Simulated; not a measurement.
# PtS2 monolayer (1T): modes against uniaxial strain along a, the zigzag direction, with the width clamped, part 2 of 2

Wanted: the shifts of the zone-centre modes of PtS2 monolayer (1T) with strain.

DFT PBEsol, scalar-relativistic, plane waves, PAW; PAW set soft_1.

So far, highest optical mode at the zone centre (no LO-TO term) (cm⁻¹): step 5 (zone-centre response at rest) 335; step 7 (strain 5 %) 324.

### Step 9. Zone-centre modes of the member: uniaxial strain of -3 % along a, the zigzag direction, with the width clamped

The zone-centre modes follow for uniaxial strain of -3 % along a, the zigzag direction, with the width clamped.

input.yaml reads:

```yaml
crystal:
  lattice:
    - [3.4297732245, 0.0, 0.0]
    - [-1.7148866123, 3.0621347853, 0.0]
    - [0.0, 0.0, 29.504]
  atoms:
    - { symbol: Pt, position: [0.0, 0.0, 0.3389370933] }
    - { symbol: S, position: [0.329825358, 0.659650716, 0.3812565051] }
    - { symbol: S, position: [0.670174642, 0.340349284, 0.2966176815] }
  periodic: [true, true, false]
kpoints:
  mp_grid: { grid: [9, 9, 1] }
hamiltonian:
  xc: pbesol
  pseudopotentials: { kind: paw, paw: { folder: soft_1 }, xc_functional: pbe }
scf:
  occupations: { method: fixed }
output:
  eigenvalues: true
phonons:
  method: dfpt
```

Started as:

```sh
> dft run input.yaml --threads 4 --pin off --max-ram 16384MiB --backend cpu --events-out ev --progress --plain --runs-dir out
```

The job ended after 42 s (4 threads of Arm Neoverse V2, shared host; peak memory 0.93 GiB; 2.6 min of CPU time).

Numbers from this step:

| Quantity | Value |
| --- | --- |
| sum-rule residual before enforcement | 2.62e-4 eV/Å² |
| highest optical mode at the zone centre (no LO-TO term) | 341.5 cm⁻¹ |
| lowest optical zone-centre mode | 299.8 cm⁻¹ |

Without the LO-TO term. Patterns of degenerate modes are one choice out of their space. Modes at Γ, with each element's share of the kinetic energy:

```
mode  frequency (cm⁻¹)  symmetry  Pt %  S %
   1               0.0  acoustic    75   25
   2               0.0  acoustic    75   25
   3               0.0  acoustic    75   25
   4             299.8        Ag     0  100
   5             303.8        Bg     0  100
   6             324.7        Bu    25   75
   7             325.5        Bu    25   75
   8             334.1        Au    25   75
   9             341.5        Ag     0  100
```

The lowest optical mode is real, 300 cm⁻¹, and the highest lies at 341.5 cm⁻¹.

### Step 10. The series together

The members are set side by side, also those not shown above.

Energies are extrapolated to zero smearing, and E0 is that at rest; the cell is clamped and the atoms are relaxed. State of the crystal along the series:

| strain (%) | E - E0 (meV/atom) | gap on mesh (eV) |
| --- | --- | --- |
| -3 | 9.134 | 1.77 |
| -2 | 4.051 | 1.795 |
| -1 | 1.01 | 1.812 |
| 0 | 0 | 1.822 |
| 1 | 1.003 | 1.791 |
| 2 | 3.994 | 1.749 |
| 3 | 8.948 | 1.684 |
| 4 | 15.83 | 1.605 |
| 5 | 24.59 | 1.526 |

Optical modes are counted from below at rest and tracked from member to member by their patterns, and modes that stay within 0.3 cm⁻¹ of each other stand once; labels, where given, are those at rest, then, where named, those of the strained cell; the cell is clamped and the atoms are relaxed. Optical modes along the series:

```
strain (%)  optical mode 1 Eg to Bg single part (cm⁻¹)  optical mode 2 Eg to Ag single part (cm⁻¹)  optical mode 3 Eu to Au single part (cm⁻¹)  optical mode 4 Eu to Bu single part (cm⁻¹)  optical mode 5 A2u to Bu (cm⁻¹)  optical mode 6 A1g to Ag (cm⁻¹)
        -3                                       303.8                                       299.8                                       334.1                                       325.5                            324.7                            341.5
        -2                                         303                                       299.9                                       329.9                                       323.7                            325.5                            339.5
        -1                                       301.7                                       299.9                                       325.3                                       322.1                            325.7                            337.4
         0                                         300                                         300                                       320.2                                       320.2                            325.8                            335.2
         1                                       297.9                                       300.1                                       314.7                                       318.2                            325.6                            332.9
         2                                       295.3                                       300.2                                       308.8                                       315.9                            325.3                            330.6
         3                                       292.2                                       300.4                                       302.5                                       313.3                            324.9                            328.2
         4                                       288.8                                       300.6                                       295.9                                       310.4                            324.3                            325.8
         5                                       284.9                                       300.6                                       289.1                                       307.2                            323.7                            323.3
```

Value and slope at zero strain of a cubic (a lower polynomial where under five rows exist) through the rows within 2 % of rest. Slopes at rest:

```
                               mode  frequency (cm⁻¹)  shift per percent of strain (cm⁻¹)
optical mode 1 Eg to Bg single part               300                               -1.93
optical mode 2 Eg to Ag single part               300                                 0.1
optical mode 3 Eu to Au single part             320.2                               -5.31
optical mode 4 Eu to Bu single part             320.2                               -1.93
           optical mode 5 A2u to Bu             325.8                               -0.04
           optical mode 6 A1g to Ag             335.2                               -2.24
```

### Step 11. Results

- members: 9
- highest optical mode at the zone centre (no LO-TO term), at rest: 335.2 cm⁻¹
- optical mode 3 Eu to Au single part, shift per percent: -5.31 cm⁻¹
- optical mode 4 Eu to Bu single part, shift per percent: -1.93 cm⁻¹
- optical mode 5 A2u to Bu, shift per percent: -0.04 cm⁻¹
- optical mode 6 A1g to Ag, shift per percent: -2.24 cm⁻¹

In words: The strain lowers the symmetry: the level at 320.2 cm⁻¹ splits, into 289.1 and 307.2 cm⁻¹ at +5 %. Within 2 % of rest optical mode 1 Eg to Bg single part and optical mode 5 A2u to Bu bend away from a straight line, so a single slope holds only near rest. The fastest shift in the table of slopes is -5.3 cm⁻¹ for each percent (optical mode 3 Eu to Au single part). The width is clamped, so the contraction across the strain that a free sheet shows is left out. The patterns mix along the series (least overlap between neighbouring members 0.63), so columns can swap where modes come close. These are harmonic frequencies at zero temperature: anharmonic shifts, linewidths and thermal expansion are left out. Spin-orbit coupling is left out, which can matter for the heavy elements here. The starting cell was built on a prototype and not taken from a measurement. The PAW files were made for PBE; the program adapts parts of them to the functional of the run, but their partial waves stay those of PBE, an approximation that was not tested in this session. Only the zone centre was solved, so an instability at another wavevector cannot show here. In a sheet the LO-TO splitting vanishes at the zone centre, so no such term is missing here.

[Logs are printed without paths, hosts, clocks, repeated set-up lines and the standing remarks that a program may print on its own settings, such as how far it seeks lower states.]

[Hosts, paths, dates, database ids (printed as entryN), source tags and the programs' standing remarks are cut or masked in the printed files.]
